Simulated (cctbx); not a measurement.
# Solving a structure by charge flipping

Cell a = 12.1930 Å, b = 12.1930 Å, c = 3.6580 Å, α = 90.00°, β = 90.00°, γ = 90.00°; space group P-42_1m (no. 113); content W8 Nb2.

The data are simulated with cctbx, not measured: Cu Kα, λ = 1.54184 Å, to d = 0.83 Å, 50 % of the full sphere, strongest reflection 40000 counts, noise from counting, a 3 % proportional error and a noise floor of 8 counts (s.d.); no absorption.

Charge flipping in P1 on normalised amplitudes to 0.83 Å, δ = 1.1 σ, 20 % of the reflections treated as weak, 200 cycles:

```text
cycle      R  skewness
    0  0.600     0.14
   16  0.510     1.75
   32  0.467     3.91
   48  0.477     4.22
   64  0.479     4.08
   80  0.485     4.47
   96  0.468     4.22
  112  0.473     4.17
  128  0.482     4.22
  144  0.473     4.18
  160  0.473     4.18
  176  0.484     4.38
  192  0.477     4.06
origin shift          correlation  skewness
 0.410  0.857  0.074      0.819      1.93
 0.412  0.464  0.065      0.786      1.26
 0.273  0.852  0.449      0.807      0.53
 0.071  0.147  0.455      0.819      0.56
taken: symmetry correlation 0.819, skewness 1.93
peak      x       y       z  mult  height/sigma
Q1    0.0808  0.2042  0.5152    8     10.6
Q2    0.1901  0.6901  0.5643    4      5.7
Q3    0.1576  0.3424  0.6736    4      5.7
Q4    0.0000  0.5000  0.4993    2      5.5
Q5    0.0479  0.0727  0.6436    8      4.5
Q6    0.1036  0.3964  0.8798    4      4.1
Q7    0.0380  0.7552  0.2817    8      3.8
```

The origin is taken among those within 0.04 of the best correlation, by the skewness of the map.

It took 0.37 s on 1 thread of Arm Neoverse V2 (shared host), peak memory 0.08 GiB.

**Question.** Which peaks are atoms, and which elements?

Heights go roughly as Z and multiplicities must add up to the content. First model: Q1 = W1 (8 in the cell, height 10.6) and Q4 = Nb1 (2 in the cell, height 5.5). Against the true structure, Q1 is W and Q4 is Nb; the other peaks are not atoms.

Least squares on F², isotropic:

```text
Rint 0.026, 528 unique reflections to 0.83 A
cycle     R1     wR2    GooF  max shift (A)
   1  0.1225  0.2901  11.060   0.02709
   2  0.0112  0.0259   0.988   0.00008
final R1 0.0112 wR2 0.0259 GooF 0.988  parameters 6  data/parameter 88.0
atom        x        y        z      Ueq    occ   su(xyz)  su(Uiso or U11)
W1     0.08040  0.20449  0.50798   0.0041  1.000  0.00007  0.0001
Nb1    0.00000  0.50000  0.49470   0.0050  1.000  0.00037  0.0001
difference map: max 0.53 min -0.63 rms 0.14
Q1    0.0335  0.1339  0.9647    8    0.54  1.96 A from W1
Q2    0.0770  0.8590  0.3904    8    0.53  1.76 A from W1
Q3    0.0769  0.5769  0.2225    4    0.50  1.66 A from Nb1
Q4    0.2035  0.2965  0.2581    4    0.50  2.08 A from W1
Q5    0.1620  0.1884  0.5070    8    0.42  1.01 A from W1
```

Anisotropic refinement:

```text
Rint 0.026, 528 unique reflections to 0.83 A
cycle     R1     wR2    GooF  max shift (A)
   1  0.0112  0.0259   0.995   0.00048
   2  0.0112  0.0258   0.990   0.00001
final R1 0.0112 wR2 0.0258 GooF 0.990  parameters 13  data/parameter 40.6
atom        x        y        z      Ueq    occ   su(xyz)  su(Uiso or U11)
W1     0.08040  0.20449  0.50799   0.0041  1.000  0.00007  0.0001
Nb1    0.00000  0.50000  0.49483   0.0050  1.000  0.00042  0.0002
Flack x: 1.00(8)
Hooft y: 0.923(121)  Bijvoet pairs: 195
difference map: max 0.53 min -0.66 rms 0.14
Q1    0.0333  0.1336  0.9625    8    0.54  1.96 A from W1
Q2    0.0801  0.8583  0.3804    8    0.51  1.74 A from W1
Q3    0.0764  0.5764  0.2210    4    0.49  1.66 A from Nb1
Q4    0.2024  0.2976  0.2574    4    0.48  2.08 A from W1
Q5    0.0753  0.7402  0.9739    8    0.41  2.64 A from W1
Q6    0.1612  0.1886  0.5053    8    0.41  1.00 A from W1
```

**Reading.** The refinement ends at R1 = 0.0112, wR2 = 0.0258, GooF = 0.99, with difference density between -0.66 and 0.53 e/Å³. Every site matches the true model in element, within 0.001 Å r.m.s., up to an allowed shift of origin or inversion. Flack x = 1.00 with s.u. 0.08: x is within 3 s.u. of 1: the model is inverted.

True model:

```
atom  mult.       x       y       z  Ueq (Å²)
  W1      8  0.2955  0.4196  0.4919    0.0040
 Nb1      2     1/2       0  0.4947    0.0048
```

This is a model crystal, built by substitution and not relaxed, with assumed displacement parameters.

[Middle refinement cycles are left out of these outputs.]

[Logs are printed without paths, hosts, clocks, repeated set-up lines and the standing remarks that a program may print on its own settings, such as how far it seeks lower states.]
